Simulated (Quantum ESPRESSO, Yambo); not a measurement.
Planning a run of Yambo 5.3.0 on BiTeI (1T monolayer (Janus)). The input:

```
optics
bss
bse
em1s
dipoles
rim_cut
rim_w
RandQpts= 3000000
RandGvec= 100 RL
CUTGeo= "slab z"
RandGvecW= 9 RL
Chimod= "HARTREE"
BSKmod= "SEX"
BSEmod= "resonant"
BSSmod= "d"
BSENGexx= 20 Ry
BSENGBlk= 4 Ry
% BSEQptR
 1 | 1 |
%
% BSEBands
 32 | 39 |
%
% BEnRange
 0 | 5 | eV
%
% BDmRange
 0.05 | 0.05 | eV
%
BEnSteps= 101
% BLongDir
 1 | 0 | 0 |
%
% BndsRnXs
 28 | 68 |
%
NGsBlkXs= 4 Ry
% LongDrXs
 1 | 1 | 0 |
%
% KfnQP_E
 0.988 | 1.0 | 1.0 |
%
WRbsWF
FFTGvecs= 40 Ry
```

```sh
OMP_NUM_THREADS=2 mpirun -n 4 yambo -F bse6.in -J bse6 -C bse6 > bse6.log
```

The stored states that it reads are on a 12×12×1 mesh. The cell holds 3 atoms: 1 Bi, 1 Te and 1 I. Cell: a = 4.427 Å, b = 4.427 Å, c = 16.000 Å, α = 90.0°, β = 90.0°, γ = 120.0°. Vacuum lies along c.

Question: How long will it take on 4 MPI ranks of Arm Neoverse V2, shared host, and how much memory?

It took 2.6 min; on shared hardware allow 77 s to 5.1 min. Peak host memory was 2.5 GiB.

The kernel grows as the square of the matrix size, and full diagonalisation as its cube.

[Paths, hosts, dates, memory and timing lines, banners, echoed tables and standing remarks are left out of the program output.]

[Logs are printed without paths, hosts, clocks, repeated set-up lines and the standing remarks that a program may print on its own settings, such as how far it seeks lower states.]

[Runs of the session that timed out or met a known fault of the program may be left out.]

[Hosts, paths, dates, database ids (printed as entryN), source tags and the programs' standing remarks are cut or masked in the printed files.]

[This study's Quantum ESPRESSO runs used version 7.5.]
